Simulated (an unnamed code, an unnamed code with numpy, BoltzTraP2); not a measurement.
# Carriers in RbNaF2 (invented, alpha-NaFeO2 type), part 3 of 4

Aim: where do the bands of RbNaF2 (invented, alpha-NaFeO2 type) have their extrema, how heavy are electrons and holes, and what Seebeck coefficient follows?

unnamed code; DFT LDA, scalar-relativistic, plane waves, PAW.

So far, gap on the ground-state mesh (eV): step 2 (a first look on a coarse mesh) 5.16; step 3 (rough relaxation) 5.90; step 4 (relaxation) 5.89; step 5 (tight relaxation) 5.89. The relaxed cell has a = 3.485, c = 17.710 Å (conventional setting).

## 7. Curvature at the band edges

Central differences along 13 directions give the curvature at each extremum. Two step lengths are used, which the caption names.

Input file input.yaml:

```yaml
crystal:
  lattice:
    - [1.7425661813, 1.0060712178, 5.9034401152]
    - [-1.7425661813, 1.0060712178, 5.9034401152]
    - [0.0, -2.0121419438, 5.903440199]
  atoms:
    - { symbol: Na, position: [1.0, 0.0, 0.0] }
    - { symbol: Rb, position: [0.5, 0.5, 0.5] }
    - { symbol: F, position: [0.2653716155, 0.2653716155, 0.2653716155] }
    - { symbol: F, position: [0.7346283845, 0.7346283845, 0.7346283845] }
kpoints:
  mp_grid: { grid: [9, 9, 9] }
hamiltonian:
  xc: lda
scf:
  occupations: { method: gaussian, width: 0.01 }
  n_extra_bands: 10
output:
  eigenvalues: true
  eigenstates:
    kpoints:
      - [0.0, 0.0, 0.0]
      - [0.002218704, -0.002218704, 0.0]
      - [0.00128097, 0.00128097, -0.002561939]
      - [0.007516493, 0.007516493, 0.007516494]
      - [0.002474643, -0.000663078, -0.001811564]
      - [0.000663078, -0.002474643, 0.001811564]
      - [0.006883824, 0.003746103, 0.005314964]
      - [-0.003746103, -0.006883824, -0.005314964]
      [... 151 more points cut here ...]
checkpoint:
  read: start.run
  write: ck
  compress: false
  write_wavefunctions: false
  write_every: 100000
```

Command:

```
$ dft run input.yaml --threads 2 --pin off --max-ram 5120MiB --backend cpu --events-out ev --progress --plain --runs-dir out
```

Numbers of over 12 decimals in the logs are rounded to 6 here.

Output:

```text
[...]
Crystal: 4 atoms, lattice volume = 62.098 Å³
Basis set: ecut = 420 eV, 1225 PW (Γ), FFT grids on a1−a3, a2−a3, a3
Bands: 26, of which v1, the nominal top of the filled ones, is band 16 counted from 1 (15 counted from 0)
Symmetry: 12 space group operations
[...]
k-points: 85 of 729
[...]
SCF iter   3: F=-6229.994880 eV  HF=-6229.994880 eV  |F-HF|=1.20e-10  |Δ(HF+E_count)|=  2.19e-10  Δρ=6.01e-7  dr2=1.55e-10  ethr=2.15e-12  ⟨swp⟩=1.0  Hψ=5616  notcnv=0
SCF 1 converged in 3 iterations: F = -6229.994880 eV  dr2 = 1.55e-10
[...]
SCF converged after 3 iterations
Free energy (F): -6229.994880 eV
[...]
Internal energy: -6229.994880 eV  (E = F + TS)
E sigma→0 (E₀):  -6229.994880 eV
Fermi energy:    5.273603 eV
[...]
--- Band table (eV; the first three rows and the last of 85) ---
  k-point 0: bands = [... 12 lower, 1.7798, 2.1536, 2.1536, 2.3273, 8.2199, 10.5984, 12.9153, 13.2573, ... 6 higher]
  k-point 1: bands = [... 12 lower, 1.7806, 1.9900, 2.1432, 2.2724, 8.6641, 10.8338, 12.2157, 13.6069, ... 6 higher]
  k-point 2: bands = [... 12 lower, 1.7385, 1.8507, 2.1268, 2.1469, 9.6908, 10.8810, 12.0779, 13.7796, ... 6 higher]
  k-point 84: bands = [... 12 lower, 1.9055, 2.0077, 2.0467, 2.0800, 9.6598, 10.5328, 11.6221, 12.6927, ... 6 higher]
```

Elapsed: 2.3 s, on 2 threads of AMD EPYC 9R45, shared host; peak memory 0.43 GiB; 4.4 s of CPU time.

This step gave:

- gap: 5.893 eV
- least direct gap at the extrema: 5.893 eV

Principal masses from central differences at 0.008 and 0.03 1/Å; none where several bands meet, where no mass tensor could be fitted or where the gap at the point is too small for a parabola. Band extrema:

| band | point | k1 | k2 | k3 | valleys in the zone | degeneracy | E - E_VBM (eV) | direct gap there (eV) | m1 (m_e) | m2 (m_e) | m3 (m_e) | DOS mass of one valley (m_e) | conductivity mass (m_e) | non-parabolicity (1/eV) |
| --- | --- | --- | --- | --- | --- | --- | --- | --- | --- | --- | --- | --- | --- | --- |
| conduction | Γ | 0 | 0 | 0 | 1 | 1 | 5.893 | 5.893 | 0.44 | 0.44 | 0.537 | 0.47 | 0.468 | - |
| valence | Γ | 0 | 0 | 0 | 1 | 1 | 0 | 5.893 | 1.07 | 3.57 | 3.59 | 2.39 | 2 | - |
| valence | L | 0 | 0 | -0.5 | 3 | 1 | -0.0326 | 7.379 | 1.17 | 4.65 | 26.4 | 5.24 | 2.71 | - |

Cartesian directions of the cell. Directional masses, by row:

| band | point | branch from the edge | offset from the edge (eV) | m along 100 (m_e) | m along 010 (m_e) | m along 001 (m_e) | m along 110 (m_e) | m along 101 (m_e) | m along 011 (m_e) | m along 111 (m_e) |
| --- | --- | --- | --- | --- | --- | --- | --- | --- | --- | --- |
| conduction | Γ | 1 | 0 | 0.441 | 0.44 | 0.538 | 0.44 | 0.483 | 0.484 | 0.467 |
| valence | Γ | 1 | 0 | 3.54 | 3.57 | 1.06 | 3.54 | 1.65 | 1.65 | 2.02 |
| valence | L | 1 | 0 | 4.6 | 4.68 | 1.5 | 4.8 | 2.21 | 8.77 | 6.82 |

The band alignment (eV, zero at the valence-band maximum):

|  | energy (eV) |
| --- | --- |
| conduction Γ | 5.89 |
| valence Γ | 0.00 |
| valence L | -0.03 |

The refined gap is 5.893 eV, within a few meV of the value on the ground-state mesh.

## 8. Transport from the interpolated bands

Boltzmann transport with one relaxation time: doping only moves the chemical potential, and τ drops out of the Seebeck and Hall coefficients.

This step: DFT LDA, scalar-relativistic, plane waves, PAW (unnamed code with numpy post-processing).

This step gave:

```yaml
hole_density_of_states_mass_at_300_k: 10.1 m_e, all valleys
electron_density_of_states_mass_at_300_k: 0.472 m_e, all valleys; rough where light
gap_used: 5.893 eV
```

Rigid bands, constant relaxation time; rows that the mesh does not resolve are left out; y agrees with x. Transport, by row, the first 40 of 48 rows:

| T (K) | doping (cm^-3, + holes) | mu - E_VBM (eV) | S x (uV/K) | S z (uV/K) | sigma/tau x (1/(Ω m s)) | sigma/tau z (1/(Ω m s)) | kappa_e/tau x (W/(m K s)) | kappa_e/tau z (W/(m K s)) | S² sigma/tau x (W/(m K² s)) | S² sigma/tau z (W/(m K² s)) | R_H, B along z (cm³/C) | Lorenz number (1e-8 V²/K²) | conductivity mass (m_e) | minority/majority carriers | mean S with tau ~ 1/DOS (uV/K) |
| --- | --- | --- | --- | --- | --- | --- | --- | --- | --- | --- | --- | --- | --- | --- | --- |
| 300 | -1.00e21 | 6.583 | -15.7 | -13.8 | 5.27e19 | 3.88e19 | 3.85e14 | 2.82e14 | 1.30e10 | 7.44e9 | -0.00624 | 2.43 | 0.586 | 2.00e-111 | -6.5 |
| 300 | -3.00e20 | 6.22 | -33.1 | -31.9 | 1.75e19 | 1.38e19 | 1.25e14 | 9.86e13 | 1.91e10 | 1.40e10 | -0.0208 | 2.39 | 0.52 | 8.50e-105 | -19 |
| 300 | -1.00e20 | 6.052 | -65.6 | -64.9 | 6.08e18 | 4.89e18 | 4.15e13 | 3.33e13 | 2.61e10 | 2.06e10 | -0.0624 | 2.28 | 0.496 | 1.70e-101 | -42.9 |
| 300 | -3.00e19 | 5.958 | -128.3 | -128 | 1.86e18 | 1.51e18 | 1.16e13 | 9.36e12 | 3.07e10 | 2.47e10 | -0.208 | 2.07 | 0.484 | 2.20e-99 | -94.5 |
| 300 | -1.00e19 | 5.909 | -206.7 | -206.4 | 6.28e17 | 5.08e17 | 3.66e12 | 2.96e12 | 2.68e10 | 2.17e10 | -0.625 | 1.94 | 0.479 | 4.40e-98 | -165.5 |
| 300 | -3.00e18 | 5.87 | -304.1 | -303.6 | 1.89e17 | 1.53e17 | 1.07e12 | 8.64e11 | 1.75e10 | 1.41e10 | -2.08 | 1.88 | 0.477 | 6.50e-97 | -259.1 |
| 300 | -1.00e18 | 5.84 | -396.9 | -396.3 | 6.31e16 | 5.12e16 | 3.52e11 | 2.86e11 | 9.93e9 | 8.04e9 | -6.25 | 1.86 | 0.477 | 6.40e-96 | -350.5 |
| 300 | -1.00e17 | 5.779 | -594.4 | -593.9 | 6.31e15 | 5.12e15 | 3.51e10 | 2.84e10 | 2.23e9 | 1.81e9 | -62.5 | 1.85 | 0.477 | 6.60e-94 | -547.5 |
| 300 | 1.00e17 | 0.2324 | 1061 | 1056 | 4.38e14 | 1.16e15 | 2.08e9 | 5.43e9 | 4.93e8 | 1.30e9 | 47.7 | 1.57 | 4.14 | 6.60e-94 | 904.7 |
| 300 | 1.00e18 | 0.1729 | 863 | 858 | 4.38e15 | 1.16e16 | 2.08e10 | 5.43e10 | 3.26e9 | 8.57e9 | 4.77 | 1.57 | 4.14 | 6.60e-96 | 706.3 |
| 300 | 3.00e18 | 0.1445 | 768.3 | 763.3 | 1.31e16 | 3.49e16 | 6.25e10 | 1.63e11 | 7.75e9 | 2.03e10 | 1.59 | 1.57 | 4.15 | 7.40e-97 | 611.8 |
| 300 | 1.00e19 | 0.1133 | 664.6 | 659.6 | 4.38e16 | 1.16e17 | 2.08e11 | 5.43e11 | 1.93e10 | 5.06e10 | 0.477 | 1.57 | 4.15 | 6.60e-98 | 508.4 |
| 300 | 3.00e19 | 0.0848 | 570.2 | 565.2 | 1.31e17 | 3.49e17 | 6.23e11 | 1.62e12 | 4.26e10 | 1.11e11 | 0.159 | 1.57 | 4.15 | 7.40e-99 | 414.7 |
| 300 | 1.00e20 | 0.0534 | 467.1 | 462.2 | 4.36e17 | 1.16e18 | 2.06e12 | 5.37e12 | 9.51e10 | 2.47e11 | 0.0473 | 1.56 | 4.16 | 6.50e-100 | 314.5 |
| 300 | 3.00e20 | 0.0243 | 374.1 | 369.3 | 1.30e18 | 3.44e18 | 6.07e12 | 1.58e13 | 1.82e11 | 4.70e11 | 0.0155 | 1.54 | 4.2 | 7.10e-101 | 229.3 |
| 300 | 1.00e21 | -0.0094 | 274.5 | 270.1 | 4.23e18 | 1.12e19 | 1.94e13 | 5.01e13 | 3.19e11 | 8.15e11 | 0.00441 | 1.51 | 4.3 | 5.80e-102 | 154 |
| 600 | -1.00e21 | 6.58 | -31.4 | -27.4 | 5.25e19 | 3.85e19 | 7.56e14 | 5.45e14 | 5.19e10 | 2.88e10 | -0.00624 | 2.39 | 0.589 | 2.20e-55 | -13.1 |
| 600 | -3.00e20 | 6.214 | -64.8 | -62.7 | 1.74e19 | 1.36e19 | 2.37e14 | 1.84e14 | 7.30e10 | 5.35e10 | -0.0208 | 2.27 | 0.524 | 8.50e-52 | -39.1 |
| 600 | -1.00e20 | 6.038 | -120 | -118.4 | 6.02e18 | 4.82e18 | 7.56e13 | 5.97e13 | 8.66e10 | 6.75e10 | -0.0624 | 2.09 | 0.502 | 7.60e-50 | -85.1 |
| 600 | -3.00e19 | 5.928 | -204.1 | -202.9 | 1.84e18 | 1.48e18 | 2.15e13 | 1.70e13 | 7.64e10 | 6.08e10 | -0.208 | 1.94 | 0.492 | 2.10e-48 | -161.7 |
| 600 | -1.00e19 | 5.856 | -292.2 | -291.1 | 6.16e17 | 4.96e17 | 6.97e12 | 5.55e12 | 5.26e10 | 4.21e10 | -0.625 | 1.88 | 0.489 | 2.60e-47 | -246.6 |
| 600 | -3.00e18 | 5.788 | -393.5 | -392.5 | 1.85e17 | 1.49e17 | 2.07e12 | 1.65e12 | 2.87e10 | 2.30e10 | -2.08 | 1.86 | 0.488 | 3.20e-46 | -346.6 |
| 600 | -1.00e18 | 5.73 | -487.5 | -486.5 | 6.17e16 | 4.98e16 | 6.88e11 | 5.48e11 | 1.47e10 | 1.18e10 | -6.25 | 1.85 | 0.488 | 2.90e-45 | -440.1 |
| 600 | -1.00e17 | 5.611 | -685.6 | -684.6 | 6.18e15 | 4.98e15 | 6.87e10 | 5.48e10 | 2.90e9 | 2.34e9 | -62.5 | 1.85 | 0.488 | 3.00e-43 | -638.1 |
| 600 | 1.00e17 | 0.5474 | 1135 | 1129 | 3.39e14 | 8.66e14 | 2.49e9 | 6.09e9 | 4.36e8 | 1.10e9 | 28.5 | 1.2 | 5.47 | 3.00e-43 | 1065 |
| 600 | 1.00e18 | 0.4284 | 936.2 | 930.9 | 3.39e15 | 8.66e15 | 2.49e10 | 6.09e10 | 2.97e9 | 7.51e9 | 2.85 | 1.2 | 5.47 | 3.00e-45 | 866.4 |
| 600 | 3.00e18 | 0.3716 | 841.5 | 836.2 | 1.02e16 | 2.60e16 | 7.47e10 | 1.83e11 | 7.20e9 | 1.82e10 | 0.949 | 1.2 | 5.47 | 3.30e-46 | 771.8 |
| 600 | 1.00e19 | 0.3093 | 737.8 | 732.5 | 3.39e16 | 8.66e16 | 2.49e11 | 6.09e11 | 1.85e10 | 4.65e10 | 0.285 | 1.2 | 5.48 | 3.00e-47 | 668.1 |
| 600 | 3.00e19 | 0.2524 | 643.1 | 637.8 | 1.02e17 | 2.60e17 | 7.47e11 | 1.83e12 | 4.21e10 | 1.06e11 | 0.0947 | 1.2 | 5.48 | 3.30e-48 | 573.6 |
| 600 | 1.00e20 | 0.19 | 539.4 | 534.2 | 3.39e17 | 8.64e17 | 2.49e12 | 6.09e12 | 9.85e10 | 2.47e11 | 0.0283 | 1.2 | 5.48 | 3.00e-49 | 470.5 |
| 600 | 3.00e20 | 0.1327 | 444.9 | 439.6 | 1.01e18 | 2.58e18 | 7.46e12 | 1.83e13 | 2.00e11 | 5.00e11 | 0.00932 | 1.2 | 5.5 | 3.30e-50 | 377.7 |
| 600 | 1.00e21 | 0.0686 | 341.7 | 336.4 | 3.34e18 | 8.51e18 | 2.48e13 | 6.07e13 | 3.90e11 | 9.63e11 | 0.00268 | 1.21 | 5.56 | 2.80e-51 | 280 |
| 900 | -1.00e21 | 6.573 | -47.1 | -40 | 5.22e19 | 3.80e19 | 1.11e15 | 7.66e14 | 1.16e11 | 6.08e10 | -0.00624 | 2.32 | 0.594 | 1.30e-36 | -19.7 |
| 900 | -3.00e20 | 6.202 | -93.8 | -90.4 | 1.72e19 | 1.34e19 | 3.36e14 | 2.56e14 | 1.51e11 | 1.10e11 | -0.0208 | 2.15 | 0.53 | 5.10e-34 | -59.4 |
| 900 | -1.00e20 | 6.014 | -161.6 | -159 | 5.93e18 | 4.72e18 | 1.07e14 | 8.28e13 | 1.55e11 | 1.19e11 | -0.0625 | 1.99 | 0.51 | 1.70e-32 | -120 |
| 900 | -3.00e19 | 5.881 | -253.6 | -251.4 | 1.80e18 | 1.44e18 | 3.09e13 | 2.41e13 | 1.16e11 | 9.12e10 | -0.208 | 1.89 | 0.502 | 3.20e-31 | -207.3 |
| 900 | -1.00e19 | 5.784 | -344.6 | -342.4 | 6.04e17 | 4.84e17 | 1.02e13 | 7.94e12 | 7.18e10 | 5.68e10 | -0.625 | 1.86 | 0.499 | 3.40e-30 | -296.5 |
| 900 | -3.00e18 | 5.686 | -447 | -444.9 | 1.82e17 | 1.46e17 | 3.04e12 | 2.37e12 | 3.63e10 | 2.88e10 | -2.08 | 1.84 | 0.498 | 4.00e-29 | -398.3 |
| 900 | -1.00e18 | 5.6 | -541.3 | -539.2 | 6.06e16 | 4.85e16 | 1.01e12 | 7.89e11 | 1.77e10 | 1.41e10 | -6.25 | 1.84 | 0.498 | 3.60e-28 | -492.3 |
| 900 | -1.00e17 | 5.421 | -739.5 | -737.5 | 6.06e15 | 4.86e15 | 1.01e11 | 7.89e10 | 3.31e9 | 2.64e9 | -62.5 | 1.84 | 0.498 | 3.70e-26 | -690.5 |

Mean of the diagonal. Seebeck coefficient against p-type doping:

| p-type doping (cm^-3) | 300 K (μV/K) | 600 K (μV/K) | 900 K (μV/K) |
| --- | --- | --- | --- |
| 1.0e17 | 1060 | 1133 | 1167 |
| 1.0e18 | 861 | 934 | 968 |
| 3.0e18 | 767 | 840 | 874 |
| 1.0e19 | 663 | 736 | 770 |
| 3.0e19 | 568 | 641 | 675 |
| 1.0e20 | 465 | 538 | 571 |
| 3.0e20 | 372 | 443 | 477 |
| 1.0e21 | 273 | 340 | 373 |

The density of states has structure finer than the step of the table below, so its rows give means over 0.25 eV, whole bins alone (the curve runs from -1.5 to 7.38 eV). Peaks (eV: height): -1.300: 9.30, -0.540: 14.1, -0.220: 16.0.

The density of states by energy, zero at the valence-band maximum; means over each step:

| energy (eV) | density of states (states/eV/cell) |
| --- | --- |
| -1.25 | 6.73 |
| -1.00 | 4.58 |
| -0.75 | 7.67 |
| -0.50 | 11.5 |
| -0.25 | 13.5 |
| 0.00 | 3.63 |
| 0.25 | 0 |
| 0.50 | 0 |
| 0.75 | 0 |
| 1.00 | 0 |
| 1.25 | 0 |
| 1.50 | 0 |
| 1.75 | 0 |
| 2.00 | 0 |
| 2.25 | 0 |
| 2.50 | 0 |
| 2.75 | 0 |
| 3.00 | 0 |
| 3.25 | 0 |
| 3.50 | 0 |
| 3.75 | 0 |
| 4.00 | 0 |
| 4.25 | 0 |
| 4.50 | 0 |
| 4.75 | 0 |
| 5.00 | 0 |
| 5.25 | 0 |
| 5.50 | 0 |
| 5.75 | 3.0e-4 |
| 6.00 | 0.0429 |
| 6.25 | 0.0936 |
| 6.50 | 0.137 |
| 6.75 | 0.184 |
| 7.00 | 0.250 |
| 7.25 | 0.598 |

Settings: bands on 18×18×18 points, 3239 star functions (5 a point), sums on 120×120×120; no shift of the gap.

The thermal density-of-states mass of electrons, 0.47 mₑ, agrees with 0.47 mₑ from the curvature and the valley count.

## 9. BoltzTraP2

BoltzTraP2 reads the same dense bands, as an independent check.

This step: DFT LDA, scalar-relativistic, plane waves, PAW; rigid bands, constant relaxation time (BoltzTraP2 26.3.1).

Command:

```
$ btp2 -vv -n 2 interpolate -m 8 -e -0.18 -E 0.18 boltztrap.boltztrap
$ btp2 -vv -n 2 integrate interpolation.bt2 250:800:250
```

Output:

```text
[... loader messages cut ...]
INFO    │ successfully loaded a VASP calculation
INFO    │ Fermi energy: 0.193801
INFO    │ Number of independent second-order linear response tensors: 2
INFO    │ Nvalence (before BANDANA) = 32.0
INFO    │ BANDANA output
INFO    │ 10 0.031041 0.049692 True
INFO    │ 11 0.041643 0.069136 True
INFO    │ 12 0.052386 0.071728 True
INFO    │ 13 0.059159 0.079144 True
INFO    │ 14 0.069054 0.080971 True
INFO    │ 15 0.072731 0.085526 True
INFO    │ 16 0.302077 0.430103 True
INFO    │ Nvalence (after BANDANA chops off low and high lying bands) = 12.0
INFO    │ there are 580 irreducible k points in the input
INFO    │ 4640 irreducible k points have been requested
INFO    │ 12 unique rotations
INFO    │ 55680 total k points in the sphere
INFO    │ 4850 irreducible k points have been generated
INFO    │ the interpolation took 1.12 s
INFO    │ about to save the results to <dir>
INFO    │ saving the results took 0.163 s
INFO    │ successfully loaded a BT2 calculation
INFO    │ Fermi energy: 0.193801
INFO    │ sucessfully loaded interpolation.bt2
INFO    │ rebuilding the bands took 0.995 s
INFO    │ computing the DOS took 0.519 s
INFO    │ smoothing the DOS took 0.000506 s
INFO    │ Temperatures: [250. 500. 750.]
INFO    │ Fermi level from DFT: 0.193801
INFO    │ Refined Fermi level: 0.193926
INFO    │ Intrinsic chemical potential for each T: [0.19392643 0.19392643 0.19392643]
INFO    │ Chemical potentials: [0.05276754 0.0531323  0.05349705 0.0538618  0.05422655 0.0545913
INFO    │  ...
INFO    │ computing the FD moments took 0.213 s
INFO    │ trace output file: interpolation.trace
INFO    │ conductivity/seebeck output file: interpolation.condtens
INFO    │ Hall coefficient output file: interpolation.halltens
INFO    │ JSON output file: interpolation.btj
```

The job ended after 5.7 s (2 threads; peak memory 0.77 GiB; 7 s of CPU time).

(Part 3 of 4 ends here.)

[Launcher and loader lines and one remark on files are left out of these logs.]

[Logs are printed without paths, hosts, clocks, repeated set-up lines and the standing remarks that a program may print on its own settings, such as how far it seeks lower states.]

[Hosts, paths, dates, database ids (printed as entryN), source tags and the programs' standing remarks are cut or masked in the printed files.]
